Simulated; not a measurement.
# Li on W(110): change of the work function

Wanted: Δφ(θ) for Li/W(110), starting from the hollow site.

Calculated with an electronic-structure code; plane-wave DFT, PBE, built-in PAW.

Report form: the programs' logs are mostly left out.

### 1. Set-up

The cell holds 4 atoms: 4 W. Cell: a = 2.737 Å, b = 2.737 Å, c = 24.703 Å, α = 90.0°, β = 90.0°, γ = 70.5°. Vacuum lies along c.

### 2. The clean slab

The bare slab comes first, as the zero from which every change is counted. The two lowest layers are held at bulk places and the upper ones relax. The dipole correction removes the false field that a one-sided slab makes across the periodic vacuum, so each face gets a flat vacuum level of its own.

File input.yaml:

```yaml
crystal:
  lattice:
    - [2.2344574285, -1.58, 0.0]
    - [2.2344574285, 1.58, 0.0]
    - [0.0, 0.0, 24.7033722856]
  atoms:
    - { symbol: W, position: [0.0, 0.0, 0.3643227287] }
    - { symbol: W, position: [0.5, 0.5, 0.4547742429] }
    - { symbol: W, position: [0.0, 0.0, 0.5452257571] }
    - { symbol: W, position: [0.5, 0.5, 0.6356772713] }
kpoints:
  mp_grid: { grid: [12, 12, 1] }
hamiltonian:
  xc: pbe
scf:
  occupations: { method: fermi_dirac, width: 0.1 }
  convergence: { dr2_threshold: 1.0e-08 }
efield:
  axis: 3
  dipole_correction: true
  ramp_position: 0.97
  ramp_width: 0.06
relax:
  f_tol: 0.02
  max_steps: 60
  constraints: [{ sites: [0, 1] }]
output:
  write_potential: true
  write_density: true
  volumetric_format: npy
```

The run is started by

```bash
$ dft run input.yaml --threads 4 --pin off --max-ram 16384MiB --backend cpu --events-out ev --progress --plain --runs-dir out
```

Run time: 32 s. Hardware: 4 threads of Arm Neoverse V1, shared host; peak memory 0.58 GiB; 2 min of CPU time.

Step by step:

| step | energy less that of the first step (eV) | largest force component (eV/Å) |
| --- | --- | --- |
| 1 | 0.0000 | 0.6535 |
| 2 | 0.0440 | 1.3654 |
| 3 | -0.0126 | 0.0900 |
| 4 | -0.0130 | 0.0113 |

Relaxation step 2 was tried and not accepted.

Forces are held to the 4 operations that the run works with; a distortion that breaks them can't arise in this run.

The atoms that moved most (Å):

| atom | dx | dy | dz | length |
| --- | --- | --- | --- | --- |
| W3 | 0.000 | 0.000 | 0.038 | 0.038 |

The relaxed structure:

```xyz
4
Lattice="2.2345 -1.5800 0.0000 2.2345 1.5800 0.0000 0.0000 0.0000 24.7034" Properties=species:S:1:pos:R:3
W     0.0000    0.0000    9.0000
W     2.2345    0.0000   11.2345
W     0.0000    0.0000   13.5068
W     2.2345    0.0000   15.6990
```

Numbers from this step:

```
energy at zero smearing        : -41536.4168 eV
work function, upper face      : 4.845 eV
work function, lower face      : 4.899 eV
dipole along the normal        : 0.002118 e·Å
step between the vacuum levels : -0.05428 eV
```

Running mean over 2.234 Å of the planar mean; the ramp of the sawtooth is left out. Table of electron's electrostatic potential energy less the Fermi level by z:

| z (Å) | electron's electrostatic potential energy less the Fermi level (eV) |
| --- | --- |
| 3.5 | 4.90 |
| 4.0 | 4.90 |
| 4.5 | 4.90 |
| 5.0 | 4.89 |
| 5.5 | 4.86 |
| 6.0 | 4.75 |
| 6.5 | 4.41 |
| 7.0 | 3.30 |
| 7.5 | -0.135 |
| 8.0 | -5.75 |
| 8.5 | -10.5 |
| 9.0 | -12.2 |
| 9.5 | -12.5 |
| 10.0 | -12.6 |
| 10.5 | -12.7 |
| 11.0 | -12.7 |
| 11.5 | -12.7 |
| 12.0 | -12.5 |
| 12.5 | -12.4 |
| 13.0 | -12.6 |
| 13.5 | -12.8 |
| 14.0 | -13.0 |
| 14.5 | -13.1 |
| 15.0 | -12.9 |
| 15.5 | -12.5 |
| 16.0 | -11.5 |
| 16.5 | -7.95 |
| 17.0 | -2.27 |
| 17.5 | 2.24 |
| 18.0 | 4.06 |
| 18.5 | 4.61 |
| 19.0 | 4.78 |
| 19.5 | 4.82 |
| 20.0 | 4.84 |
| 20.5 | 4.84 |
| 21.0 | 4.84 |
| 21.5 | 4.84 |

The relaxation took 4 steps and lowered the energy by 0.013 eV; the largest force on the free atoms ends at 0.011 eV/Å.

The work function of the upper face is 4.84 eV.

### 3. The covered slab, k-mesh 4×4×1, coverage 0.111 ML

System of this step: LiW36 (Li/W(110)). The cell holds 37 atoms: 36 W and 1 Li. Cell: a = 8.210 Å, b = 8.210 Å, c = 27.271 Å, α = 90.0°, β = 90.0°, γ = 70.5°. Vacuum lies along c.

The clean slab as it ended is repeated in the plane and the adsorbate is set on one face; the cell's size fixes the coverage, and the k-mesh shrinks with it to keep the sampling density about even. Adsorbate and upper layers relax, since the dipole depends on the height.

File input.yaml:

```yaml
crystal:
  lattice:
    - [6.7033722855, -4.74, 0.0]
    - [6.7033722855, 4.74, 0.0]
    - [0.0, 0.0, 27.2706338538]
  atoms:
    - { symbol: W, position: [0.0, 0.0, 0.3300253323] }
    - { symbol: W, position: [0.1666666667, 0.1666666667, 0.4119617274] }
    - { symbol: W, position: [0.0, 0.0, 0.495287083] }
    - { symbol: W, position: [0.1666666667, 0.1666666667, 0.5756727792] }
    - { symbol: W, position: [0.0, 0.3333333333, 0.3300253323] }
    - { symbol: W, position: [0.1666666667, 0.5, 0.4119617274] }
    - { symbol: W, position: [0.0, 0.3333333333, 0.495287083] }
    - { symbol: W, position: [0.1666666667, 0.5, 0.5756727792] }
[... 25 atom lines left out ...]
    - { symbol: W, position: [0.8333333333, 0.8333333333, 0.4119617274] }
    - { symbol: W, position: [0.6666666667, 0.6666666667, 0.495287083] }
    - { symbol: W, position: [0.8333333333, 0.8333333333, 0.5756727792] }
    - { symbol: Li, position: [0.28, 0.28, 0.6699746677] }
kpoints:
  mp_grid: { grid: [4, 4, 1] }
hamiltonian:
  xc: pbe
scf:
  occupations: { method: fermi_dirac, width: 0.1 }
  convergence: { dr2_threshold: 1.0e-08 }
efield:
  axis: 3
  dipole_correction: true
  ramp_position: 0.97
  ramp_width: 0.06
relax:
  f_tol: 0.02
  max_steps: 60
  constraints:
    - { sites: [0, 1, 4, 5, 8, 9, 12, 13, 16, 17, 20, 21, 24, 25, 28, 29, 32, 33] }
output:
  write_potential: true
  write_density: true
  volumetric_format: npy
```

Run time: 22 min. Hardware: 4 threads; peak memory 9.5 GiB.

The steps of the relaxation:

| step | energy less that of the first step (eV) | largest force component (eV/Å) |
| --- | --- | --- |
| 1 | 0.0000 | 0.4448 |
| 2 | -0.0343 | 0.3035 |
| 3 | -0.0692 | 0.0886 |
| 4 | -0.0831 | 0.0571 |
| 5 | -0.0912 | 0.0217 |
| 6 | -0.0926 | 0.0172 |

Forces are held to the 2 operations that the run works with; a distortion that breaks them can't arise in this run.

The atoms that moved most (Å):

| atom | dx | dy | dz | length |
| --- | --- | --- | --- | --- |
| Li37 | 0.716 | 0.000 | -0.228 | 0.751 |
| W4 | 0.015 | 0.000 | 0.022 | 0.027 |
| W20 | -0.012 | 0.000 | 0.022 | 0.025 |
| W8 | 0.002 | 0.011 | -0.009 | 0.014 |
| W16 | 0.002 | -0.011 | -0.009 | 0.014 |
| W11 | 0.002 | 0.004 | -0.012 | 0.012 |
| W27 | 0.002 | -0.004 | -0.012 | 0.012 |
| W28 | 0.003 | 0.002 | 0.008 | 0.009 |

Final coordinates:

```xyz
37
Lattice="6.7034 -4.7400 0.0000 6.7034 4.7400 0.0000 0.0000 0.0000 27.2706" Properties=species:S:1:pos:R:3
W     0.0000    0.0000    9.0000
W     2.2345    0.0000   11.2345
W     0.0049    0.0000   13.5061
W     2.2499    0.0000   15.7208
W     2.2345    1.5800    9.0000
W     4.4689    1.5800   11.2345
W     2.2327    1.5821   13.5045
W     4.4711    1.5906   15.6903
W     4.4689    3.1600    9.0000
W     6.7034    3.1600   11.2345
W     4.4706    3.1641   13.4953
W     6.7067    3.1582   15.7066
W     2.2345   -1.5800    9.0000
W     4.4689   -1.5800   11.2345
W     2.2327   -1.5821   13.5045
W     4.4711   -1.5906   15.6903
W     4.4689    0.0000    9.0000
W     6.7034    0.0000   11.2345
W     4.4704    0.0000   13.5002
W     6.6916    0.0000   15.7205
W     6.7034    1.5800    9.0000
W     8.9378    1.5800   11.2345
W     6.7080    1.5818   13.5041
W     8.9378    1.5820   15.7064
W     4.4689   -3.1600    9.0000
W     6.7034   -3.1600   11.2345
W     4.4706   -3.1641   13.4953
W     6.7067   -3.1582   15.7066
W     6.7034   -1.5800    9.0000
W     8.9378   -1.5800   11.2345
W     6.7080   -1.5818   13.5041
W     8.9378   -1.5820   15.7064
W     8.9378    0.0000    9.0000
W    11.1723    0.0000   11.2345
W     8.9358    0.0000   13.5062
W    11.1748    0.0000   15.6910
Li    4.4698    0.0000   18.0423
```

Numbers from this step:

```
energy at zero smearing        : -374033.2918 eV
work function, upper face      : 3.506 eV
work function, lower face      : 4.888 eV
dipole along the normal        : 0.4852 e·Å
step between the vacuum levels : -1.382 eV
```

Running mean over 2.234 Å of the planar mean; the ramp of the sawtooth is left out. The electron's electrostatic potential energy less the Fermi level by z:

| z (Å) | electron's electrostatic potential energy less the Fermi level (eV) |
| --- | --- |
| 3.5 | 4.89 |
| 4.0 | 4.89 |
| 4.5 | 4.88 |
| 5.0 | 4.88 |
| 5.5 | 4.85 |
| 6.0 | 4.74 |
| 6.5 | 4.40 |
| 7.0 | 3.27 |
| 7.5 | -0.134 |
| 8.0 | -5.75 |
| 8.5 | -10.5 |
| 9.0 | -12.2 |
| 9.5 | -12.5 |
| 10.0 | -12.6 |
| 10.5 | -12.7 |
| 11.0 | -12.7 |
| 11.5 | -12.7 |
| 12.0 | -12.5 |
| 12.5 | -12.4 |
| 13.0 | -12.6 |
| 13.5 | -12.7 |
| 14.0 | -12.9 |
| 14.5 | -12.9 |
| 15.0 | -12.8 |
| 15.5 | -12.4 |
| 16.0 | -11.5 |
| 16.5 | -8.11 |
| 17.0 | -2.73 |
| 17.5 | 1.45 |
| 18.0 | 2.96 |
| 18.5 | 3.26 |
| 19.0 | 3.33 |
| 19.5 | 3.43 |
| 20.0 | 3.48 |
| 20.5 | 3.50 |
| 21.0 | 3.50 |
| 21.5 | 3.51 |
| 22.0 | 3.51 |
| 22.5 | 3.51 |
| 23.0 | 3.51 |
| 23.5 | 3.51 |
| 24.0 | 3.51 |

The relaxation took 6 steps and lowered the energy by 0.093 eV; the largest force on the free atoms ends at 0.017 eV/Å.

The covered face has 3.51 eV, -1.34 eV against the clean one; the bare back face has moved by -0.01 eV, a measure of how thin the slab is.

### 4. The covered slab, k-mesh 6×6×1, coverage 0.25 ML

System of this step: LiW16 (Li/W(110)). The cell holds 17 atoms: 16 W and 1 Li. Cell: a = 5.473 Å, b = 5.473 Å, c = 27.271 Å, α = 90.0°, β = 90.0°, γ = 70.5°. Vacuum lies along c.

Another coverage, to see how the dipoles act on each other as their distance changes.

File input.yaml:

```yaml
crystal:
  lattice:
    - [4.468914857, -3.16, 0.0]
    - [4.468914857, 3.16, 0.0]
    - [0.0, 0.0, 27.2706338538]
  atoms:
    - { symbol: W, position: [0.0, 0.0, 0.3300253323] }
    - { symbol: W, position: [0.25, 0.25, 0.4119617274] }
    - { symbol: W, position: [0.0, 0.0, 0.495287083] }
    - { symbol: W, position: [0.25, 0.25, 0.5756727792] }
    - { symbol: W, position: [0.0, 0.5, 0.3300253323] }
    - { symbol: W, position: [0.25, 0.75, 0.4119617274] }
    - { symbol: W, position: [0.0, 0.5, 0.495287083] }
    - { symbol: W, position: [0.25, 0.75, 0.5756727792] }
    - { symbol: W, position: [0.5, 0.0, 0.3300253323] }
    - { symbol: W, position: [0.75, 0.25, 0.4119617274] }
    - { symbol: W, position: [0.5, 0.0, 0.495287083] }
    - { symbol: W, position: [0.75, 0.25, 0.5756727792] }
    - { symbol: W, position: [0.5, 0.5, 0.3300253323] }
    - { symbol: W, position: [0.75, 0.75, 0.4119617274] }
    - { symbol: W, position: [0.5, 0.5, 0.495287083] }
    - { symbol: W, position: [0.75, 0.75, 0.5756727792] }
    - { symbol: Li, position: [0.42, 0.42, 0.6699746677] }
kpoints:
  mp_grid: { grid: [6, 6, 1] }
hamiltonian:
  xc: pbe
scf:
  occupations: { method: fermi_dirac, width: 0.1 }
  convergence: { dr2_threshold: 1.0e-08 }
efield:
  axis: 3
  dipole_correction: true
  ramp_position: 0.97
  ramp_width: 0.06
relax:
  f_tol: 0.02
  max_steps: 60
  constraints: [{ sites: [0, 1, 4, 5, 8, 9, 12, 13] }]
output:
  dos: { projected: true, e_range: [-8, 4] }
  write_potential: true
  write_density: true
  volumetric_format: npy
  elf: true
```

It took 6.3 min on 4 threads; peak memory 2.9 GiB.

The steps of the relaxation:

| step | energy less that of the first step (eV) | largest force component (eV/Å) |
| --- | --- | --- |
| 1 | 0.0000 | 0.6167 |
| 2 | -0.0741 | 0.5492 |
| 3 | -0.1229 | 0.1176 |
| 4 | -0.1430 | 0.0666 |
| 5 | -0.1529 | 0.0227 |
| 6 | -0.1539 | 0.0222 |
| 7 | -0.1540 | 0.0115 |

Forces are held to the 2 operations that the run works with; a distortion that breaks them can't arise in this run.

The atoms that moved most (Å):

| atom | dx | dy | dz | length |
| --- | --- | --- | --- | --- |
| Li17 | 0.718 | 0.000 | -0.291 | 0.775 |
| W16 | -0.019 | 0.000 | 0.034 | 0.039 |
| W4 | 0.018 | 0.000 | 0.034 | 0.038 |
| W8 | -0.001 | 0.028 | -0.007 | 0.029 |
| W12 | -0.001 | -0.028 | -0.007 | 0.029 |
| W3 | -0.001 | 0.000 | -0.015 | 0.015 |

The relaxed structure:

```xyz
17
Lattice="4.4689 -3.1600 0.0000 4.4689 3.1600 0.0000 0.0000 0.0000 27.2706" Properties=species:S:1:pos:R:3
W     0.0000    0.0000    9.0000
W     2.2345    0.0000   11.2345
W    -0.0006    0.0000   13.4921
W     2.2525    0.0000   15.7326
W     2.2345    1.5800    9.0000
W     4.4689    1.5800   11.2345
W     2.2334    1.5806   13.5025
W     4.4683    1.6083   15.6920
W     2.2345   -1.5800    9.0000
W     4.4689   -1.5800   11.2345
W     2.2334   -1.5806   13.5025
W     4.4683   -1.6083   15.6920
W     4.4689    0.0000    9.0000
W     6.7034    0.0000   11.2345
W     4.4674    0.0000   13.5035
W     6.6845    0.0000   15.7332
Li    4.4721    0.0000   17.9795
```

This step gave:

- energy at zero smearing: -166351.1044 eV
- work function, upper face: 2.455 eV
- work function, lower face: 4.885 eV
- dipole along the normal: 0.3792 e·Å
- step between the vacuum levels: -2.430 eV

The density of states has structure finer than the step of the table below, so its rows give means over 0.25 eV, whole bins alone (the curve runs from -8 to 1.89 eV). Peaks (eV: height): -3.100: 38.3, -2.950: 27.3, -2.830: 28.5, -2.740: 28.7, -2.650: 29.3, -1.980: 28.4, -1.470: 26.8.

Table of density of states by energy, zero at the Fermi level; means over each step:

| energy (eV) | density of states (states/eV a cell) |
| --- | --- |
| -7.75 | 0.940 |
| -7.50 | 1.85 |
| -7.25 | 1.99 |
| -7.00 | 2.27 |
| -6.75 | 2.14 |
| -6.50 | 1.68 |
| -6.25 | 4.39 |
| -6.00 | 5.32 |
| -5.75 | 11.0 |
| -5.50 | 8.23 |
| -5.25 | 11.0 |
| -5.00 | 11.5 |
| -4.75 | 13.6 |
| -4.50 | 20.3 |
| -4.25 | 12.7 |
| -4.00 | 12.2 |
| -3.75 | 8.49 |
| -3.50 | 8.23 |
| -3.25 | 19.8 |
| -3.00 | 23.6 |
| -2.75 | 24.6 |
| -2.50 | 20.3 |
| -2.25 | 20.0 |
| -2.00 | 22.1 |
| -1.75 | 21.7 |
| -1.50 | 22.7 |
| -1.25 | 14.7 |
| -1.00 | 14.1 |
| -0.75 | 10.7 |
| -0.50 | 13.2 |
| -0.25 | 10.1 |
| 0.00 | 12.8 |
| 0.25 | 12.1 |
| 0.50 | 13.6 |
| 0.75 | 13.8 |
| 1.00 | 16.9 |
| 1.25 | 18.4 |
| 1.50 | 19.5 |
| 1.75 | 19.5 |

Projected DOS per atom over height of the atomic layer and energy from the Fermi level. Layers: W4 W4 W4 W4 Li from below.

Ten even steps from '_' (0.00 states/eV) to '@' (1.68 states/eV), each cell a mean:
```
**##****::
********..
**----++..
++----++__
==::::++__
++::::++__
##::::**..
@@++++@@..
%%****@@..
##****%%__
%%@@%%%%__
==%%%%++__
--------__
========__
++####++__
::++++::__
::==++::__
..::--..__
__....____
__..______
__________
__________
```
Columns: height of the atomic layer (Å) from 9 to 18.0; rows upwards: energy from the Fermi level (eV) from -7.96 to 1.84.

Electrostatic potential energy in the ca plane at fractional y = 0.500, with atoms of W and Li within 0.2 Å of it. With pseudopotentials it is smooth inside the atoms' cores, unlike the true potential.

Values in eV, 8 rows by 16 columns, each cell a mean:
```
-47  -4   4   2 -40 -28   4   6   9   9   9   8   8   8   8   9
 -6   4   1   4  -4   0   4   3   8   8   8   8   8   8   8   9
-15   3   2   4 -12  -6   4   4   6   2   6   8   8   8   8   9
-53  -6   4   1 -47 -34   5   6   1 -22   3   7   8   8   8   9
-47  -4   4   2 -40 -28   5   6   3 -14   4   7   8   8   8   9
 -6   4   1   4  -4   0   4   4   7   5   6   8   8   8   8   9
-15   3   2   4 -12  -6   4   4   9   9   8   8   8   8   8   9
-53  -6   4   1 -47 -34   5   6   9   9   9   8   8   8   8   9
```
Columns run along c (16.0 Å, from fractional 0.32 to 0.91 of the cell; values clipped at the 3rd and 97th percentile), rows up along a (5.5 Å). Atoms in or near the plane, at fractional coordinates: W at (0.33, 0.00), W at (0.50, 0.00), W at (0.33, 0.50), W at (0.50, 0.50), Li at (0.66, 0.50).

ELF in the ca plane at fractional y = 0.500, with atoms of W and Li within 0.2 Å of it. It is the smooth field of the valence electrons, not physical close to the nuclei.

Ten even steps from '0' (0.00 × 1e-1) to '9' (9.80 × 1e-1), each cell a mean:
```
45633433442554642443344433211000000000000000
66424433442366523433344443321000000000000000
33234433444233224433445554421100000000000000
33344433444433344433456654221100000000000000
33234433443233324433456531000000000000000000
66424433442366523433455302200000000000000000
44633433442553642443455139940000000000000000
12633433442641552443454149960000000000000000
66524433442466632433345215610000000000000000
54324433443245323433456410000000000000000000
33344433444333334433456652111000000000000000
33344433444333334433455655321100000000000000
54324433443245323433345544321100000000000000
66524433442466632433344443211000000000000000
12633433442641552443444432210000000000000000
```
Columns run along c (16.0 Å, from fractional 0.32 to 0.91 of the cell), rows up along a (5.5 Å). Atoms in or near the plane, at fractional coordinates: W at (0.33, 0.00), W at (0.50, 0.00), W at (0.33, 0.50), W at (0.50, 0.50), Li at (0.66, 0.50).

Valence density in the ca plane at fractional y = 0.500, with atoms of W and Li within 0.2 Å of it. It is the smooth field of the valence electrons, not physical close to the nuclei.

Ten steps, logarithmic in the rise over the least value, from '0' (0.0 e/Å³) to '9' (6.8 e/Å³), each cell a mean:
```
99854333334799974333322110000000000000000000
88643333334578753333332110000000000000000000
55433344333455443334332110000000000000000000
44333344333344433344432210000000000000000000
55433344333455543334332211000000000000000000
88643333334678753333332224300000000000000000
99854333334799974333322269820000000000000000
99864333334899974333322279930000000000000000
99753333334689864333332246510000000000000000
66543333333467643333332211100000000000000000
44433344333344433344332211000000000000000000
44433344333344433344432110000000000000000000
76543333333467643334332110000000000000000000
99753333334789864333322110000000000000000000
99864333335899974333322100000000000000000000
```
Columns run along c (16.0 Å, from fractional 0.32 to 0.91 of the cell), rows up along a (5.5 Å). Atoms in or near the plane, at fractional coordinates: W at (0.33, 0.00), W at (0.50, 0.00), W at (0.33, 0.50), W at (0.50, 0.50), Li at (0.66, 0.50).

The relaxation took 7 steps and lowered the energy by 0.15 eV; the largest force on the free atoms ends at 0.011 eV/Å.

By hand: a sheet of dipoles makes a step −p/(ε₀A) in the electron's potential. With e/ε₀ = 180.95 V·Å, p = 0.3792 e·Å and A = 28.24 Å², that is −180.95 × (0.3792) / 28.24 = -2.430 eV, and the two vacuum levels of the run differ by -2.430 eV.

The covered face has 2.46 eV, -2.39 eV against the clean one; the bare back face has moved by -0.01 eV, a measure of how thin the slab is.

[end of part 1 of 2]

[Logs are printed without paths, hosts, clocks, repeated set-up lines and the standing remarks that a program may print on its own settings, such as how far it seeks lower states.]

[Hosts, paths, dates, database ids (printed as entryN), source tags and the programs' standing remarks are cut or masked in the printed files.]

[Maps of the electrostatic potential energy from the program leave out the sawtooth potential of an applied field or a dipole correction, so their vacuum need not be flat; planar profiles and work functions include it.]
